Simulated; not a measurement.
# BaZnCdP2 (built on the sites of a database entry of BaCd2P2): phonon inputs changed, part 2 of 2

Wanted: the effect of changed and faulty phonon settings on BaZnCdP2 (built on the sites of a database entry of BaCd2P2).

DFT PBEsol, scalar-relativistic, plane waves, PAW.

So far. Step 2 (Zone-centre response): Before it was imposed, the acoustic sum rule was missed by 1.1e-4 eV/Å² and the charge sum rule by 0.015 e. Small misses are needed for a sound result but don't prove that mesh and cutoff are converged. The lowest optical mode is real, 69.4 cm⁻¹.

The structure was built from a prototype and need not be the compound's stable phase.

## (3) Response at finite wavevector

Stability and thermal properties need the whole zone. Linear response on a 2×2×2 q mesh gives force constants as far as a supercell of that size would, and the tensors from the zone-centre run are typed in so that the long-range dipole term is interpolated apart.

File input.yaml:

```yaml
crystal:
  lattice:
    - [4.2502132279, 0.0, 0.0]
    - [-2.125106614, 3.6807926269, 0.0]
    - [0.0, 0.0, 7.4013007397]
  atoms:
    - { symbol: Ba, position: [0.0, 0.0, 0.0017844404] }
    - { symbol: Zn, position: [0.6666666667, 0.3333333333, 0.371412393] }
    - { symbol: Cd, position: [0.3333333333, 0.6666666667, 0.627865245] }
    - { symbol: P, position: [0.6666666667, 0.3333333333, 0.7250055923] }
    - { symbol: P, position: [0.3333333333, 0.6666666667, 0.2739323292] }
kpoints:
  mp_grid: { grid: [10, 10, 4] }
hamiltonian:
  xc: pbesol
scf:
  occupations: { method: fixed }
output:
  eigenvalues: true
phonons:
  method: dfpt
  qmesh: [2, 2, 2]
  temperatures: { t_max: 1000, t_step: 50 }
  qpath:
    path:
      - [[0.0, 0.0, 0.0], [0.5, 0.0, 0.0], [0.33333333, 0.33333333, 0.0], [0.0, 0.0, 0.0], [0.0, 0.0, 0.5], [0.5, 0.0, 0.5], [0.33333333, 0.33333333, 0.5], [0.0, 0.0, 0.5]]
      - [[0.5, 0.0, 0.5], [0.5, 0.0, 0.0]]
      - [[0.33333333, 0.33333333, 0.5], [0.33333333, 0.33333333, 0.0]]
    npoints: 10
  non_analytic_term:
    high_frequency_dielectric_tensor: [[12.8079, 0.0, 0.0], [0.0, 12.8079, 0.0], [0.0, 0.0, 12.2213]]
    born_effective_charges:
      - { species: Ba, tensor: [[2.4128, 0.0, 0.0], [0.0, 2.4128, 0.0], [0.0, 0.0, 4.1907]] }
      - { species: Zn, tensor: [[2.0955, 0.0, 0.0], [0.0, 2.0955, 0.0], [0.0, 0.0, 1.6565]] }
      - { species: Cd, tensor: [[1.9025, 0.0, 0.0], [0.0, 1.9025, 0.0], [0.0, 0.0, 1.3851]] }
      - { species: P, tensor: [[-3.0972, 0.0, 0.0], [0.0, -3.0972, 0.0], [0.0, 0.0, -3.7276]] }
      - { species: P, tensor: [[-3.3136, 0.0, 0.0], [0.0, -3.3136, 0.0], [0.0, 0.0, -3.5047]] }
    source: "zone-centre run at this cell"
```

Launch:

```console
$ dft run input.yaml --threads 8 --pin off --max-ram 14336MiB --backend cpu --events-out ev --progress --plain --runs-dir out
```

Numbers of over 12 decimals in the logs are rounded to 6 here.

Output:

```text
Warning: phonons: the dynamical matrix that this run interpolates holds no multipole term above the dipole-dipole one, and a site of this crystal is no centre of inversion, so its interpolated transverse optical and acoustic branches and sound speeds can stay off near Gamma, and the density of states and the thermodynamics with them. What a run solves at a wave vector of phonons.qpoints, Gamma apart, where the deck admits one, is free of this, and under fd what a larger phonons.supercell samples
[...]
Crystal: 5 atoms, lattice volume = 115.787 Å³
Basis set: ecut = 420 eV, 2275 PW (Γ), exchange–correlation on 60×60×100 points (8 copies of the dense FFT grid, shifted against one another)
Bands: 32, of which v1, the nominal top of the filled ones, is band 26 counted from 1 (25 counted from 0)
Symmetry: 6 space group operations
k-points: 50 of 400 (time reversal used)
[...]
SCF iter   1: F=—  HF=-18810.765255 eV  |F-HF|=—  |Δ(HF+E_count)|=         —  Δρ=5.23e-3  dr2=4.76e-2  ethr=1.77e-3  ⟨swp⟩=5.1  Hψ=6351  notcnv=0  defer=162
[...]
SCF iter  12: F=-18810.749807 eV  HF=-18810.749807 eV  |F-HF|=3.64e-12  |Δ(HF+E_count)|=    0.00e0  Δρ=5.94e-8  dr2=2.88e-12  ethr=1.00e-12  ⟨swp⟩=16.2  Hψ=12993  notcnv=0
SCF 1 converged in 12 iterations: F = -18810.749807 eV  dr2 = 2.88e-12
[...]
NSCF: frozen V_eff on 50 k-points
[...]
DFPT response loops at q = (0, 0, 0) (fractional): preconditioner auto → Resta (q_TF=auto, 2.388 Å⁻¹)  ε∞=10.0 (no band partly filled); β = 1.00, the filter's whole step (`scf.mixing.beta` (0.50) is not read by the response loops at its default; to damp them type it under 1.00, their step now; it binds the ground state too); Broyden in place of MSR1
[...]
SCF converged after 12 iterations
Free energy (F): -18810.749807 eV
[...]
Internal energy: -18810.749807 eV  (E = F + TS)
E sigma→0 (E₀):  -18810.749807 eV
Fermi energy:    9.288515 eV
[...]
--- Band table (eV; the first three rows and the last of 50) ---
  k-point 0: bands = [... 22 lower, 8.0494, 9.1646, 9.2885, 9.2885, 9.8871, 10.4723, 11.1113, 12.1101, ... 2 higher]
  k-point 1: bands = [... 22 lower, 8.1659, 8.3137, 9.0434, 9.0434, 9.9497, 11.0887, 11.4955, 12.1590, ... 2 higher]
  k-point 2: bands = [... 22 lower, 8.3835, 8.3835, 8.7161, 8.7161, 9.8997, 11.2458, 12.0841, 12.0841, ... 2 higher]
  k-point 49: bands = [... 22 lower, 6.1138, 7.0697, 7.2002, 7.6301, 11.3444, 11.6878, 13.1391, 13.6623, ... 2 higher]
--- Phonons (Γ-DFPT): 10 representative perturbations + reference (Σ response iterations 35) ---
  ASR residual: 7.907e-5 → 0.000e0 eV/Å²; symmetrization residual: 1.882e-5 eV/Å²
  ASR residual per site (eV/Å²): 7.91e-5 5.89e-5 1.39e-5 6.82e-5 7.63e-5
[...]
--- Phonons (arbitrary-q DFPT): 4 irreducible q on the 2×2×2 mesh ---
  q = [0.0000, 0.0000, 0.0000] (star 1, of the zone-centre solve; hermiticity 5.08e-6, symmetrization 1.17e-10): -0.00 -0.00 0.00 69.48 69.48 89.26 89.26 113.25 135.60 182.16 203.65 203.65 270.31 270.31 282.87
  q = [0.0000, 0.0000, -0.5000] (star 1, 10 solved perturbations in 835 linear systems a pass and spin channel, the states on 117 of 400 k-point pairs; hermiticity 4.05e-6, symmetrization 2.84e-9): 35.54 35.54 60.52 60.52 85.66 92.10 92.10 103.47 125.46 205.17 205.17 244.50 270.37 270.37 296.47
  q = [0.0000, -0.5000, 0.0000] (star 3, 15 solved perturbations on 117 of 400 k-point pairs; hermiticity 4.38e-6, symmetrization 1.66e-10): 63.55 76.52 80.39 82.63 90.69 98.89 106.78 128.60 139.61 209.64 214.53 249.97 264.79 287.74 311.16
[...]
sum rule: each row above includes the acoustic sum rule's correction from the zone centre's row sums; it moved no ω² by more than (0.82 cm⁻¹)²
  mesh force constants: q→R imaginary residual 1.24e-17; ASR residual 7.907e-5 → 0.000e0 eV/Å²; symmetrization residual 7.105e-15 eV/Å²
  interpolated dispersion: 94 rows × 15 modes
  density of states and harmonic sums: on the 18×18×10 q-mesh, interpolated from the force constants of a 2×2×2 supercell (with the dipole–dipole term of supplied tensors)
  largest difference from the sums on the solved wave vectors: F 7.21e-2 eV, S 1.04e-4 and C_V 3.22e-5 eV/K
  zero-point energy: 0.145484 eV/cell   skipped modes (ω ≤ 0): 3   left out of the sums: 6.17e-5 of the cell's modes: C_V's classical limit lies that fraction below 3 k_B per atom; for a crystal, a wire or a layer, F and S can be off by more, and a phonons.interpolated_qmesh denser along its periods is the remedy for the sampling
```

Elapsed: 4.5 min, on 8 threads of Intel Xeon Platinum 8259CL at 2.50GHz (Skylake/Cascade Lake), shared host; peak memory 1.6 GiB; 32 min of CPU time.

This step gave:

| Item | Value |
| --- | --- |
| gap on the k-mesh | 0.5986 eV |
| sum-rule residual before enforcement | 7.91e-5 eV/Å² |
| lowest frequency on the path | 0 cm⁻¹ |
| highest frequency on the path or at a solved wavevector | 311.2 cm⁻¹ |
| mean frequency | 156.5 cm⁻¹ |
| Debye temperature (second moment) | 330 K |
| logarithmic mean frequency | 134.2 cm⁻¹ |
| lowest optical zone-centre mode | 69.48 cm⁻¹ |
| lowest mode on the q mesh (acoustic modes at Γ apart) | 35.54 cm⁻¹ |
| zero-point energy per atom | 29.1 meV |
| heat capacity at 300 K | 23.53 J/(mol atoms K) |
| vibrational entropy at 300 K | 36.67 J/(mol atoms K) |
| edges of the widest gap between branches, on path and mesh | 145.2, 182.2 cm⁻¹ |

Frequencies (cm⁻¹) solved at each irreducible wavevector; negative means imaginary. Frequencies by wavevector, by row:

```csv
q in reciprocal lattice units,star,mode 1,mode 2,mode 3,mode 4,mode 13,mode 14,mode 15
0 0 0,1,0,0,0,69.5,270.3,270.3,282.9
0 0 -0.5,1,35.5,35.5,60.5,60.5,270.4,270.4,296.5
0 -0.5 0,3,63.5,76.5,80.4,82.6,264.8,287.7,311.2
0 -0.5 -0.5,3,61.6,67.9,74.4,81.1,262.3,288.3,310.9
```

Symmetry leaves 4 wavevectors to solve. The lowest mode among them, the acoustic zeros apart, lies at q = (0, 0, -0.5) and is real, 35.5 cm⁻¹.

## (4) Test: a supercell key

The change under test: a supercell key. Against the base run the input also has no typed dielectric and Born tensors, no q mesh, a 9×9×4 k mesh and a cap on SCF iterations.

input.yaml, the sections that differ from step 3:

```yaml
kpoints:
  mp_grid: { grid: [9, 9, 4] }
scf:
  occupations: { method: fixed }
  max_iter: 50
phonons:
  method: dfpt
  supercell: [2, 2, 2]
# crystal, hamiltonian, output: as in step 3
```

Output:

```text
Error: invalid value for `phonons.supercell`: set with method: dfpt — a finite-displacement knob: the key is read under method: fd alone, which displaces atoms in that supercell; dfpt displaces nothing. How far the force constants reach is set under fd by supercell's repeats or qmesh's divisions, and under dfpt by the divisions of qmesh, the mesh of wave vectors that it solves, the costly one; without qmesh dfpt forms no density of states and no thermodynamic sums. Remove supercell
```

Wall time 0.03 s (8 threads); peak memory 0.044 GiB.

The program refused the input before any cycle.

The program's message: “Error: invalid value for `phonons.supercell`: set with method: dfpt — a finite-displacement knob: the key is read under method: fd alone, which displaces atoms in that supercell; dfpt displaces nothin …”

The fault put into the input: a supercell asked of linear response.

## (5) Test: a typed displacement of 0.002 Å

The change under test: a typed displacement of 0.002 Å. A short step drowns in force noise and a long one picks up anharmonic terms. Against the base run the input also has finite displacements, to which this key belongs, in place of linear response, in the unit cell, no typed dielectric and Born tensors and a 9×9×4 k mesh.

Changes to input.yaml since step 4:

```diff
@@ -17,3 +17,2 @@
   occupations: { method: fixed }
-  max_iter: 50
 output:
@@ -21,3 +20,4 @@
 phonons:
-  method: dfpt
-  supercell: [2, 2, 2]
+  method: fd
+  supercell: [1, 1, 1]
+  amplitude: 0.002
```

Output:

```text
[...]
Crystal: 5 atoms, lattice volume = 115.787 Å³
Basis set: ecut = 420 eV, 2275 PW (Γ), exchange–correlation on 60×60×100 points (8 copies of the dense FFT grid, shifted against one another)
Bands: 32, of which v1, the nominal top of the filled ones, is band 26 counted from 1 (25 counted from 0)
Symmetry: 6 space group operations
k-points: 43 of 324 (time reversal used)
[...]
SCF iter   1: F=—  HF=-18810.764519 eV  |F-HF|=—  |Δ(HF+E_count)|=         —  Δρ=5.21e-3  dr2=4.72e-2  ethr=1.77e-3  ⟨swp⟩=5.1  Hψ=5479  notcnv=0  defer=144
[...]
SCF iter  11: F=-18810.749175 eV  HF=-18810.749175 eV  |F-HF|=1.09e-11  |Δ(HF+E_count)|=  1.27e-10  Δρ=1.31e-7  dr2=3.30e-11  ethr=1.00e-12  ⟨swp⟩=14.7  Hψ=9857  notcnv=0
SCF 1 converged in 11 iterations: F = -18810.749175 eV  dr2 = 3.30e-11
[...]
Symmetry: 2 space group operations
k-points: 95 of 324 (time reversal used)
[...]
iter 1 solved again at ethr=9.20e-9 eV; its pass at ethr=3.10e-3 eV (dr2=4.78e-6 eV) is discarded
[...]
SCF iter   8: F=-18810.749166 eV  HF=-18810.749166 eV  |F-HF|=3.64e-12  |Δ(HF+E_count)|=  1.46e-11  Δρ=2.42e-8  dr2=7.56e-13  ethr=1.00e-12  ⟨swp⟩=6.1  Hψ=15749  notcnv=0
SCF 2 converged in 8 iterations: F = -18810.749166 eV  dr2 = 7.56e-13
[...]
SCF iter   4: F=-18810.749168 eV  HF=-18810.749168 eV  |F-HF|=7.28e-12  |Δ(HF+E_count)|=  1.46e-11  Δρ=3.44e-8  dr2=1.36e-12  ethr=1.00e-12  ⟨swp⟩=6.3  Hψ=15817  notcnv=0
SCF 3 converged in 4 iterations: F = -18810.749168 eV  dr2 = 1.36e-12
[...]
SCF iter   8: F=-18810.749165 eV  HF=-18810.749165 eV  |F-HF|=0.00e0  |Δ(HF+E_count)|=  3.64e-12  Δρ=3.01e-8  dr2=1.62e-12  ethr=1.00e-12  ⟨swp⟩=6.1  Hψ=15758  notcnv=0
SCF 4 converged in 8 iterations: F = -18810.749165 eV  dr2 = 1.62e-12
[...]
SCF iter   4: F=-18810.749164 eV  HF=-18810.749164 eV  |F-HF|=3.64e-12  |Δ(HF+E_count)|=  7.28e-12  Δρ=3.34e-8  dr2=1.54e-12  ethr=1.00e-12  ⟨swp⟩=6.3  Hψ=15761  notcnv=0
SCF 5 converged in 4 iterations: F = -18810.749164 eV  dr2 = 1.54e-12
[...]
SCF iter   9: F=-18810.749163 eV  HF=-18810.749163 eV  |F-HF|=3.64e-12  |Δ(HF+E_count)|=  3.64e-12  Δρ=2.12e-8  dr2=5.54e-13  ethr=1.00e-12  ⟨swp⟩=6.3  Hψ=15871  notcnv=0
SCF 6 converged in 9 iterations: F = -18810.749163 eV  dr2 = 5.54e-13
[...]
SCF iter   4: F=-18810.749163 eV  HF=-18810.749163 eV  |F-HF|=0.00e0  |Δ(HF+E_count)|=  7.28e-12  Δρ=2.57e-8  dr2=1.05e-12  ethr=1.00e-12  ⟨swp⟩=6.2  Hψ=15564  notcnv=0
SCF 7 converged in 4 iterations: F = -18810.749163 eV  dr2 = 1.05e-12
[...]
SCF iter   8: F=-18810.749169 eV  HF=-18810.749169 eV  |F-HF|=3.64e-12  |Δ(HF+E_count)|=  1.09e-11  Δρ=3.44e-8  dr2=1.89e-12  ethr=1.00e-12  ⟨swp⟩=6.3  Hψ=15913  notcnv=0
SCF 8 converged in 8 iterations: F = -18810.749169 eV  dr2 = 1.89e-12
[...]
SCF iter   5: F=-18810.749168 eV  HF=-18810.749168 eV  |F-HF|=7.28e-12  |Δ(HF+E_count)|=    0.00e0  Δρ=1.82e-8  dr2=4.94e-13  ethr=1.00e-12  ⟨swp⟩=5.9  Hψ=13911  notcnv=0
SCF 9 converged in 5 iterations: F = -18810.749168 eV  dr2 = 4.94e-13
[...]
SCF iter   8: F=-18810.749162 eV  HF=-18810.749162 eV  |F-HF|=1.09e-11  |Δ(HF+E_count)|=  7.28e-12  Δρ=3.41e-8  dr2=1.80e-12  ethr=1.00e-12  ⟨swp⟩=6.1  Hψ=15705  notcnv=0
SCF 10 converged in 8 iterations: F = -18810.749162 eV  dr2 = 1.80e-12
[...]
SCF iter   4: F=-18810.749163 eV  HF=-18810.749163 eV  |F-HF|=3.64e-12  |Δ(HF+E_count)|=  7.28e-12  Δρ=2.43e-8  dr2=8.72e-13  ethr=1.00e-12  ⟨swp⟩=6.1  Hψ=15719  notcnv=0
SCF 11 converged in 4 iterations: F = -18810.749163 eV  dr2 = 8.72e-13
SCF converged after 11 iterations
Free energy (F): -18810.749175 eV
[...]
Internal energy: -18810.749175 eV  (E = F + TS)
E sigma→0 (E₀):  -18810.749175 eV
Fermi energy:    9.288817 eV
[...]
--- Forces (eV/Å), atoms counted from 1 ---
  atom   1  Ba     0.00000000    -0.00000000    -0.00072493
  atom   2  Zn     0.00000000    -0.00000000     0.00063762
  atom   3  Cd    -0.00000000     0.00000000     0.00007720
  atom   4  P     -0.00000000    -0.00000000    -0.00043444
  atom   5  P     -0.00000000     0.00000000     0.00044185
  max |Σ_I F_I| component: 2.71e-6 eV/Å
--- Band table (eV; the first three rows and the last of 43) ---
  k-point 0: bands = [... 22 lower, 8.0496, 9.1648, 9.2888, 9.2888, 9.8871, 10.4724, 11.1114, 12.1102, ... 2 higher]
  k-point 1: bands = [... 22 lower, 8.1661, 8.3139, 9.0437, 9.0437, 9.9497, 11.0888, 11.4955, 12.1589, ... 2 higher]
  k-point 2: bands = [... 22 lower, 8.3836, 8.3836, 8.7164, 8.7164, 9.8997, 11.2459, 12.0841, 12.0841, ... 2 higher]
  k-point 42: bands = [... 22 lower, 6.0680, 6.9844, 7.3743, 7.3895, 11.5195, 11.6212, 13.4015, 13.5123, ... 2 higher]
--- Phonons: 10 displaced members + reference (amplitude 0.002 Å, Σ member SCF iterations 62) ---
  symmetry images taken by strict's conditions (phonons.symmetry_images: auto; settled by no image being taken that strict refuses)
  ASR residual: 1.977e-4 → 0.000e0 eV/Å²; symmetrization residual: 5.096e-5 eV/Å²
  largest component of a force at the reference: 7.2e-4 eV/Å
  ASR residual per site (eV/Å²): 1.51e-4 3.82e-5 1.14e-4 1.02e-4 1.98e-4
[...]
```

Elapsed: 32 s, on 8 threads; peak memory 0.81 GiB; 4 min of CPU time.

Numbers from this step:

```
gap on the k-mesh                    : 0.5983 eV
sum-rule residual before enforcement : 1.98e-4 eV/Å²
lowest optical zone-centre mode      : 69.42 cm⁻¹
```

Without the LO-TO term. Patterns of degenerate modes are one choice out of their space. The modes at Γ (shares of kinetic energy by element, %):

```csv
mode,frequency (cm⁻¹),symmetry,Ba %,Zn %,Cd %,P %
1,0.0,acoustic,36,17,30,16
2,0.0,acoustic,36,17,30,16
3,0.0,acoustic,36,17,30,16
4,69.4,E,10,20,52,18
5,69.4,E,10,20,52,18
6,89.2,E,51,42,3,4
7,89.2,E,51,42,3,4
8,113.2,A1,17,28,52,4
9,135.6,A1,46,42,0,12
10,182.2,A1,1,13,15,71
11,203.6,E,3,20,0,78
12,203.6,E,3,20,0,78
13,270.3,E,0,0,16,84
14,270.3,E,0,0,16,84
15,282.9,A1,0,0,3,96
```

With finite displacements and a typed displacement of 0.002 Å in place of linear response, the modes at Γ move by less than 0.1 cm⁻¹.

## (6) Results

```
highest optical mode at the zone centre (no LO-TO term), base                            : 283 cm⁻¹
lowest optical zone-centre mode, base                                                    : 69.5 cm⁻¹
highest optical mode at the zone centre (no LO-TO term), a typed displacement of 0.002 Å : 283 cm⁻¹
lowest optical zone-centre mode, a typed displacement of 0.002 Å                         : 69.4 cm⁻¹
```

**Reading.** With a supercell key the run was refused at the start: a supercell asked of linear response. With finite displacements and a typed displacement of 0.002 Å in place of linear response, the modes at Γ move by less than 0.1 cm⁻¹. With the field response the log warns that the k mesh is coarse for the force constants too, so the frequencies may not be converged. The q mesh stands for a supercell only 8.5 Å across, so branches between the solved wavevectors are rough. The program warns that the interpolation holds no quadrupole term, so branches close to Γ can be off in this crystal. In at least one run the field response is not settled by the k meshes in reach, so its dielectric tensor, Born charges and longitudinal modes are rough. Spin-orbit coupling is left out, which can matter for the heavy elements here. The starting cell was built on a prototype and not taken from a measurement, so the phase need not exist. These are harmonic frequencies at zero temperature: anharmonic shifts, linewidths and thermal expansion are left out.

[Logs are printed without paths, hosts, clocks, repeated set-up lines and the standing remarks that a program may print on its own settings, such as how far it seeks lower states.]

[Hosts, paths, dates, database ids (printed as entryN), source tags and the programs' standing remarks are cut or masked in the printed files.]
